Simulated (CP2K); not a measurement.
# Near-edge X-ray absorption of isobutane by TDDFT, part 2 of 2

Where do the core excitations of isobutane lie (C K edge), and which settings decide that?

CP2K 2026.2; core excitations of isobutane by linear-response TDDFT with core-valence separation.

So far. Step 2 (Relaxing the start structure): The optimisation converged. Bond lengths (Å): C1–C2 1.532, C2–C3 1.532, C2–C4 1.533, C–H 1.100 to 1.104. Step 4 (GW2X correction, C K edge): Against PBEh(45%) in aug-cc-pVDZ, the leading lines move by +6.27 eV (C1, to 289.71) and +5.84 eV (C2, to 289.80).

### Step 5. Another functional, C K edge

Level of this step: core excitations by linear-response TDDFT with core-valence separation, all-electron GAPW, PBE0 (CP2K).

Changed: functional from PBEh(45%) to PBE0.

Input file run.inp:

```
&GLOBAL
  PROJECT mol
  RUN_TYPE ENERGY
  PRINT_LEVEL LOW
  PREFERRED_DIAG_LIBRARY SCALAPACK
&END GLOBAL
&FORCE_EVAL
  &DFT
    BASIS_SET_FILE_NAME EMSL_BASIS_SETS
    POTENTIAL_FILE_NAME POTENTIAL
    AUTO_BASIS RI_XAS MEDIUM
    CHARGE 0
    &MGRID
      CUTOFF 300
      REL_CUTOFF 50
      NGRIDS 5
    &END MGRID
    &QS
      METHOD GAPW
    &END QS
    &POISSON
      PERIODIC NONE
      PSOLVER WAVELET
    &END POISSON
    &SCF
      SCF_GUESS ATOMIC
      EPS_SCF 1.0E-07
      MAX_SCF 60
    &END SCF
    &XC
      &XC_FUNCTIONAL
        &HYB_GGA_XC_PBEH
        &END HYB_GGA_XC_PBEH
      &END XC_FUNCTIONAL
      &HF
        FRACTION 0.25
        &MEMORY
          MAX_MEMORY 6000
        &END MEMORY
      &END HF
    &END XC
    &XAS_TDP
      &DONOR_STATES
        DEFINE_EXCITED BY_INDEX
        ATOM_LIST 1 2
        STATE_TYPES 1s 1s
        N_SEARCH 4
        LOCALIZE
      &END DONOR_STATES
      TAMM_DANCOFF T
      N_EXCITED 30
      GRID C 150 200
      &KERNEL
        RI_REGION 3
        &XC_FUNCTIONAL
          &HYB_GGA_XC_PBEH
          &END HYB_GGA_XC_PBEH
        &END XC_FUNCTIONAL
        &EXACT_EXCHANGE
          FRACTION 0.25
        &END EXACT_EXCHANGE
      &END KERNEL
    &END XAS_TDP
    &LOCALIZE
    &END LOCALIZE
  &END DFT
  &SUBSYS
    &CELL
      ABC 13 13 13
      PERIODIC NONE
    &END CELL
    &TOPOLOGY
      &CENTER_COORDINATES
      &END CENTER_COORDINATES
    &END TOPOLOGY
    &COORD
      C    -0.035165    1.375671   -0.487376
      C     0.028962    0.119305    0.387347
      C     1.269896   -0.716932    0.057819
      C    -1.248539   -0.715395    0.246202
      H     0.865892    1.994517   -0.368635
      H    -0.115285    1.103526   -1.552005
      H    -0.908055    1.995379   -0.235941
      H     0.108000    0.442786    1.439716
      H     2.192720   -0.132659    0.185425
      H     1.237412   -1.064483   -0.987152
      H     1.338893   -1.605047    0.702373
      H    -1.221234   -1.603395    0.894080
      H    -2.141326   -0.130192    0.509996
      H    -1.372170   -1.063080   -0.791846
    &END COORD
    &KIND C
      BASIS_SET aug-cc-pVDZ
      POTENTIAL ALL
    &END KIND
    &KIND H
      BASIS_SET aug-cc-pVDZ
      POTENTIAL ALL
    &END KIND
  &END SUBSYS
&END FORCE_EVAL
```

Command:

```sh
> OMP_NUM_THREADS=2 cp2k.psmp -i run.inp -o run.out
```

Numbers of over 12 decimals in the logs are rounded to 6 here.

The log of the run:

```text
 [... SCF ...]
 Total energy:                                              -158.266415
 [...]
  # Start of calculations for donor state of type 1s for atom   1 of kind C
    The following localized MO(s) have been associated with the donor state(s)
    based on the overlap with the components of a minimal STO basis:
                                             Spin   MO index     overlap(sum)
                                                1          2          0.98858
[...]
Mulliken population analysis retricted to the associated MO(s) yields:
                                                  Spin  MO index     charge
                                                     1         1      0.986
    Calculations done:
    First singlet XAS excitation energy (eV):                277.352605
  !===========================================================================!
  !     End of TDDFPT driven X-rays absorption spectroscopy calculations      !
  !===========================================================================!
 ENERGY| Total FORCE_EVAL ( QS ) energy [hartree]           -158.266415
```

Elapsed: 72 s, on 2 threads of Arm Neoverse V1, shared host; peak memory 1.9 GiB.

Against PBEh(45%) in aug-cc-pVDZ, the leading lines move by -6.55 eV (C1, to 276.89) and -6.61 eV (C2, to 277.35); the strength of C1's goes from 0.0064 to 0.0028. The next line of C1 over the strength cut lies 0.64 eV higher, against 0.71.

### Step 6. Another basis, C K edge

Changed: basis from aug-cc-pVDZ to pc-1.

Input file run.inp:

```
&GLOBAL
  PROJECT mol
  RUN_TYPE ENERGY
  PRINT_LEVEL LOW
  PREFERRED_DIAG_LIBRARY SCALAPACK
&END GLOBAL
&FORCE_EVAL
  &DFT
    BASIS_SET_FILE_NAME EMSL_BASIS_SETS
    POTENTIAL_FILE_NAME POTENTIAL
    AUTO_BASIS RI_XAS MEDIUM
    CHARGE 0
    &MGRID
      CUTOFF 300
      REL_CUTOFF 50
      NGRIDS 5
    &END MGRID
    &QS
      METHOD GAPW
    &END QS
    &POISSON
      PERIODIC NONE
      PSOLVER WAVELET
    &END POISSON
    &SCF
      SCF_GUESS ATOMIC
      EPS_SCF 1.0E-07
      MAX_SCF 60
    &END SCF
    &XC
      &XC_FUNCTIONAL
        &HYB_GGA_XC_PBEH
          _BETA 0.45
        &END HYB_GGA_XC_PBEH
      &END XC_FUNCTIONAL
      &HF
        FRACTION 0.45
        &MEMORY
          MAX_MEMORY 6000
        &END MEMORY
      &END HF
    &END XC
    &XAS_TDP
      &DONOR_STATES
        DEFINE_EXCITED BY_INDEX
        ATOM_LIST 1 2
        STATE_TYPES 1s 1s
        N_SEARCH 4
        LOCALIZE
      &END DONOR_STATES
      TAMM_DANCOFF T
      N_EXCITED 30
      GRID C 150 200
      &KERNEL
        RI_REGION 3
        &XC_FUNCTIONAL
          &HYB_GGA_XC_PBEH
            _BETA 0.45
          &END HYB_GGA_XC_PBEH
        &END XC_FUNCTIONAL
        &EXACT_EXCHANGE
          FRACTION 0.45
        &END EXACT_EXCHANGE
      &END KERNEL
    &END XAS_TDP
    &LOCALIZE
    &END LOCALIZE
  &END DFT
  &SUBSYS
    &CELL
      ABC 13 13 13
      PERIODIC NONE
    &END CELL
    &TOPOLOGY
      &CENTER_COORDINATES
      &END CENTER_COORDINATES
    &END TOPOLOGY
    &COORD
      C    -0.035165    1.375671   -0.487376
      C     0.028962    0.119305    0.387347
      C     1.269896   -0.716932    0.057819
      C    -1.248539   -0.715395    0.246202
      H     0.865892    1.994517   -0.368635
      H    -0.115285    1.103526   -1.552005
      H    -0.908055    1.995379   -0.235941
      H     0.108000    0.442786    1.439716
      H     2.192720   -0.132659    0.185425
      H     1.237412   -1.064483   -0.987152
      H     1.338893   -1.605047    0.702373
      H    -1.221234   -1.603395    0.894080
      H    -2.141326   -0.130192    0.509996
      H    -1.372170   -1.063080   -0.791846
    &END COORD
    &KIND C
      BASIS_SET pc-1
      POTENTIAL ALL
    &END KIND
    &KIND H
      BASIS_SET pc-1
      POTENTIAL ALL
    &END KIND
  &END SUBSYS
&END FORCE_EVAL
```

The log of the run:

```text
 [... SCF ...]
 Total energy:                                              -158.252006
 [...]
  # Start of calculations for donor state of type 1s for atom   1 of kind C
    The following localized MO(s) have been associated with the donor state(s)
    based on the overlap with the components of a minimal STO basis:
                                             Spin   MO index     overlap(sum)
                                                1          2          0.99873
[...]
Mulliken population analysis retricted to the associated MO(s) yields:
                                                  Spin  MO index     charge
                                                     1         1      0.998
    Calculations done:
    First singlet XAS excitation energy (eV):                284.351566
  !===========================================================================!
  !     End of TDDFPT driven X-rays absorption spectroscopy calculations      !
  !===========================================================================!
 ENERGY| Total FORCE_EVAL ( QS ) energy [hartree]           -158.252006
```

Wall time 39 s (2 threads); peak memory 1.2 GiB.

Against PBEh(45%) in aug-cc-pVDZ, the leading line moves by +0.39 eV, to 284.35 eV; the strength of C2's goes from 0.0121 to 0.0218. For C1 the rule picks another line of the list in the two runs, so no shift is given. The next line of C2 over the strength cut lies 1.33 eV higher, against 0.85.

| atom | energy (eV) | states | strength, one atom |
| --- | --- | --- | --- |
| C1 (bonded to C and 3 H), 3 alike | 283.97 | 1 | 0.0125 |
|  | 284.64 | 1 | 0.0361 |
|  | 284.69 | 1 | 0.0384 |
|  | 286.47 | 1 | 0.0161 |
| C2 (bonded to 3 C and H) | 284.35 | 1 | 0.0218 |
|  | 285.68 | 1 | 0.0063 |
|  | 286.29 | 2 | 0.0522 |
|  | 286.54 | 2 | 0.0048 |

### Step 7. Scalar relativity, C K edge

Changed: relativity from none to ZORA.

Input file run.inp:

```
&GLOBAL
  PROJECT mol
  RUN_TYPE ENERGY
  PRINT_LEVEL LOW
  PREFERRED_DIAG_LIBRARY SCALAPACK
&END GLOBAL
&FORCE_EVAL
  &DFT
    BASIS_SET_FILE_NAME EMSL_BASIS_SETS
    POTENTIAL_FILE_NAME POTENTIAL
    AUTO_BASIS RI_XAS MEDIUM
    CHARGE 0
    &MGRID
      CUTOFF 300
      REL_CUTOFF 50
      NGRIDS 5
    &END MGRID
    &QS
      METHOD GAPW
    &END QS
    &POISSON
      PERIODIC NONE
      PSOLVER WAVELET
    &END POISSON
    &SCF
      SCF_GUESS ATOMIC
      EPS_SCF 1.0E-07
      MAX_SCF 60
    &END SCF
    &RELATIVISTIC
      METHOD ZORA
      ZORA_TYPE MP
      TRANSFORMATION ATOM
    &END RELATIVISTIC
    &XC
      &XC_FUNCTIONAL
        &HYB_GGA_XC_PBEH
          _BETA 0.45
        &END HYB_GGA_XC_PBEH
      &END XC_FUNCTIONAL
      &HF
        FRACTION 0.45
        &MEMORY
          MAX_MEMORY 6000
        &END MEMORY
      &END HF
    &END XC
    &XAS_TDP
      &DONOR_STATES
        DEFINE_EXCITED BY_INDEX
        ATOM_LIST 1 2
        STATE_TYPES 1s 1s
        N_SEARCH 4
        LOCALIZE
      &END DONOR_STATES
      TAMM_DANCOFF T
      N_EXCITED 30
      GRID C 150 200
      &KERNEL
        RI_REGION 3
        &XC_FUNCTIONAL
          &HYB_GGA_XC_PBEH
            _BETA 0.45
          &END HYB_GGA_XC_PBEH
        &END XC_FUNCTIONAL
        &EXACT_EXCHANGE
          FRACTION 0.45
        &END EXACT_EXCHANGE
      &END KERNEL
    &END XAS_TDP
    &LOCALIZE
    &END LOCALIZE
  &END DFT
  &SUBSYS
    &CELL
      ABC 13 13 13
      PERIODIC NONE
    &END CELL
    &TOPOLOGY
      &CENTER_COORDINATES
      &END CENTER_COORDINATES
    &END TOPOLOGY
    &COORD
      C    -0.035165    1.375671   -0.487376
      C     0.028962    0.119305    0.387347
      C     1.269896   -0.716932    0.057819
      C    -1.248539   -0.715395    0.246202
      H     0.865892    1.994517   -0.368635
      H    -0.115285    1.103526   -1.552005
      H    -0.908055    1.995379   -0.235941
      H     0.108000    0.442786    1.439716
      H     2.192720   -0.132659    0.185425
      H     1.237412   -1.064483   -0.987152
      H     1.338893   -1.605047    0.702373
      H    -1.221234   -1.603395    0.894080
      H    -2.141326   -0.130192    0.509996
      H    -1.372170   -1.063080   -0.791846
    &END COORD
    &KIND C
      BASIS_SET aug-cc-pVDZ
      POTENTIAL ALL
    &END KIND
    &KIND H
      BASIS_SET aug-cc-pVDZ
      POTENTIAL ALL
    &END KIND
  &END SUBSYS
&END FORCE_EVAL
```

The log of the run:

```text
 [... SCF ...]
 Total energy:                                              -158.384046
 [...]
  # Start of calculations for donor state of type 1s for atom   1 of kind C
    The following localized MO(s) have been associated with the donor state(s)
    based on the overlap with the components of a minimal STO basis:
                                             Spin   MO index     overlap(sum)
                                                1          2          0.98489
[...]
Mulliken population analysis retricted to the associated MO(s) yields:
                                                  Spin  MO index     charge
                                                     1         1      0.983
    Calculations done:
    First singlet XAS excitation energy (eV):                284.259920
  !===========================================================================!
  !     End of TDDFPT driven X-rays absorption spectroscopy calculations      !
  !===========================================================================!
 ENERGY| Total FORCE_EVAL ( QS ) energy [hartree]           -158.384046
```

Elapsed: 75 s, on 2 threads; peak memory 1.9 GiB; 2.2 min of CPU time.

Against PBEh(45%) in aug-cc-pVDZ, the leading lines move by +0.30 eV (C1, to 283.74) and +0.30 eV (C2, to 284.26).

### Step 8. Another input, C K edge

In this try the input is made faulty on purpose, to show what that does.

Input file run.inp:

```
&GLOBAL
  PROJECT mol
  RUN_TYPE ENERGY
  PRINT_LEVEL LOW
  PREFERRED_DIAG_LIBRARY SCALAPACK
&END GLOBAL
&FORCE_EVAL
  &DFT
    BASIS_SET_FILE_NAME EMSL_BASIS_SETS
    POTENTIAL_FILE_NAME POTENTIAL
    AUTO_BASIS RI_XAS MEDIUM
    CHARGE 0
    &MGRID
      CUTOFF 300
      REL_CUTOFF 50
      NGRIDS 5
    &END MGRID
    &QS
      METHOD GAPW
    &END QS
    &POISSON
      PERIODIC NONE
      PSOLVER WAVELET
    &END POISSON
    &SCF
      SCF_GUESS RESTART
      EPS_SCF 1.0E-07
      MAX_SCF 60
    &END SCF
    &XC
      &XC_FUNCTIONAL
        &HYB_GGA_XC_PBEH
          _BETA 0.45
        &END HYB_GGA_XC_PBEH
      &END XC_FUNCTIONAL
      &HF
        FRACTION 0.45
        &MEMORY
          MAX_MEMORY 6000
        &END MEMORY
      &END HF
    &END XC
    &XAS_TDP
      &DONOR_STATES
        DEFINE_EXCITED BY_INDEX
        ATOM_LIST 1 2
        STATE_TYPES 1s 1s
        N_SEARCH 4
      &END DONOR_STATES
      TAMM_DANCOFF T
      N_EXCITED 30
      GRID C 150 200
      &KERNEL
        RI_REGION 3
        &XC_FUNCTIONAL
          &HYB_GGA_XC_PBEH
            _BETA 0.45
          &END HYB_GGA_XC_PBEH
        &END XC_FUNCTIONAL
        &EXACT_EXCHANGE
          FRACTION 0.45
        &END EXACT_EXCHANGE
      &END KERNEL
    &END XAS_TDP
  &END DFT
  &SUBSYS
    &CELL
      ABC 13 13 13
      PERIODIC NONE
    &END CELL
    &TOPOLOGY
      &CENTER_COORDINATES
      &END CENTER_COORDINATES
    &END TOPOLOGY
    &COORD
      C    -0.035165    1.375671   -0.487376
      C     0.028962    0.119305    0.387347
      C     1.269896   -0.716932    0.057819
      C    -1.248539   -0.715395    0.246202
      H     0.865892    1.994517   -0.368635
      H    -0.115285    1.103526   -1.552005
      H    -0.908055    1.995379   -0.235941
      H     0.108000    0.442786    1.439716
      H     2.192720   -0.132659    0.185425
      H     1.237412   -1.064483   -0.987152
      H     1.338893   -1.605047    0.702373
      H    -1.221234   -1.603395    0.894080
      H    -2.141326   -0.130192    0.509996
      H    -1.372170   -1.063080   -0.791846
    &END COORD
    &KIND C
      BASIS_SET aug-cc-pVDZ
      POTENTIAL ALL
    &END KIND
    &KIND H
      BASIS_SET aug-cc-pVDZ
      POTENTIAL ALL
    &END KIND
  &END SUBSYS
&END FORCE_EVAL
```

The log of the run:

```text
 [... SCF ...]
 Total energy:                                              -158.300337
 [...]
  # Start of calculations for donor state of type 1s for atom   1 of kind C
    The following canonical MO(s) have been associated with the donor state(s)
    based on the overlap with the components of a minimal STO basis:
                                             Spin   MO index     overlap(sum)
                                                1          2          0.79106
[...]
Mulliken population analysis retricted to the associated MO(s) yields:
                                                  Spin  MO index     charge
                                                     1         1      0.988
    Calculations done:
    First singlet XAS excitation energy (eV):                283.965620
  !===========================================================================!
  !     End of TDDFPT driven X-rays absorption spectroscopy calculations      !
  !===========================================================================!
 ENERGY| Total FORCE_EVAL ( QS ) energy [hartree]           -158.300337
```

Run time: 26 s. Hardware: 2 threads; peak memory 1.8 GiB; 46 s of CPU time.

The input has a fault: the core orbitals of equivalent atoms are not localised. Against PBEh(45%) in aug-cc-pVDZ, the leading lines move by +0.95 eV (C1, to 284.39) and +0.01 eV (C2, to 283.97); the strength of C1's goes from 0.0064 to 0.0018, so the two may not be the same state. The next line of C1 over the strength cut lies 1.40 eV higher, against 0.71.

The donor orbital has only 63 % of its charge on the excited atom.

| atom | energy (eV) | states | strength, one atom |
| --- | --- | --- | --- |
| C1 (bonded to C and 3 H), 3 alike | 284.39 | 1 | 0.0018 |
|  | 285.79 | 1 | 0.0023 |
|  | 286.11 | 1 | 0.0023 |
|  | 286.63 | 1 | 0.0018 |
| C2 (bonded to 3 C and H) | 283.97 | 1 | 0.0121 |
|  | 284.81 | 1 | 0.0021 |
|  | 285.06 | 2 | 0.0043 |
|  | 285.66 | 2 | 0.0114 |

### Step 9. The C K edge level by level

| level | exact exchange (%) | C1 (eV) | C2 (eV) |
| --- | --- | --- | --- |
| PBE0 | 25 | 276.89 | 277.35 |
| PBEh(45%) | 45 | 283.44 | 283.96 |
| PBEh(45%) + GW2X | 45 | 289.71 | 289.80 |

Leading lines.

### Step 10. What came out

```yaml
c_1s_ionisation_energy_pbeh_45_gw2x: C1 291.65 and C2 291.70 eV
c_k_edge_leading_lines_pbeh_45_gw2x: C1 289.71 eV and C2 289.80 eV
```

ZORA raises the C K line by 0.30 eV in this basis. At the C K edge the leading line of C1 moves from 276.9 eV (PBE0) to 283.4 eV (PBEh(45%)); with GW2X it lies at 289.7 eV (PBEh(45%)). At PBEh(45%) + GW2X the leading lines run from C1 (bonded to C and 3 H) to C2 (bonded to 3 C and H) over 0.09 eV. Lines are vertical, at one geometry, with no vibrational structure. GW2X ionisation energies and lines can be off by 1 to 2 eV either way, and a good line position may hide errors that cancel. These values hold no scalar relativity, about 0.1 eV for C 1s. Rydberg lines, and the discretised continuum above threshold, depend on the basis and the box.

[Banner, clock and machine lines of the logs are left out without a mark of their own.]

[Logs are printed without paths, hosts, clocks, repeated set-up lines and the standing remarks that a program may print on its own settings, such as how far it seeks lower states.]

[Hosts, paths, dates, database ids (printed as entryN), source tags and the programs' standing remarks are cut or masked in the printed files.]
